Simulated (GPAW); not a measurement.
Two runs on SnGe (honeycomb monolayer).

The cell holds 2 atoms: 1 Sn and 1 Ge. Cell: a = 4.251 Å, b = 4.251 Å, c = 11.400 Å, α = 90.0°, β = 90.0°, γ = 120.0°. Vacuum lies along c.

```xyz
2
Lattice="4.2515 0.0000 0.0000 -2.1257 3.6819 0.0000 0.0000 0.0000 11.4000" Properties=species:S:1:pos:R:3
Sn    0.0000    2.4546    5.3368
Ge    2.1257    1.2273    6.0632
```

The structure was relaxed with LDA. The runs that relaxed it are not among those shown.

The first (GPAW, one-shot HSE06 on LDA, PAW, 6×6×1 mesh, static) moved the gap on the mesh from 0.21 eV to 0.38 eV.

What gap does the second give (GPAW, one-shot Hartree-Fock on LDA, PAW, 6×6×1 mesh, static)?

2.58 eV, that is +2.21 eV from the first. Without screening, exchange opens the gap far too much.

Measured cost of this study's runs, whether or not they are used above (GPAW, SnGe, 2 atoms, cutoff 450 eV), all on 4 MPI ranks of Arm Neoverse V1, shared host:

| run | level | k-mesh | wall time |
| --- | --- | --- | --- |
| SCF | LDA | 9×9×1 | 6.5 s |
| hybrid levels | HSE06 on LDA | 6×6×1 | 3.7 s |
| hybrid levels | Hartree-Fock on LDA | 6×6×1 | 4 s |

Each time is that of one step. Some steps read the files of earlier runs, which need not all be listed here.

[Paths, hosts, dates, memory and timing lines, banners, echoed tables and standing remarks are left out of the program output.]

[Logs are printed without paths, hosts, clocks, repeated set-up lines and the standing remarks that a program may print on its own settings, such as how far it seeks lower states.]

[Runs of the session that timed out or met a known fault of the program may be left out.]

[Hosts, paths, dates, database ids (printed as entryN), source tags and the programs' standing remarks are cut or masked in the printed files.]
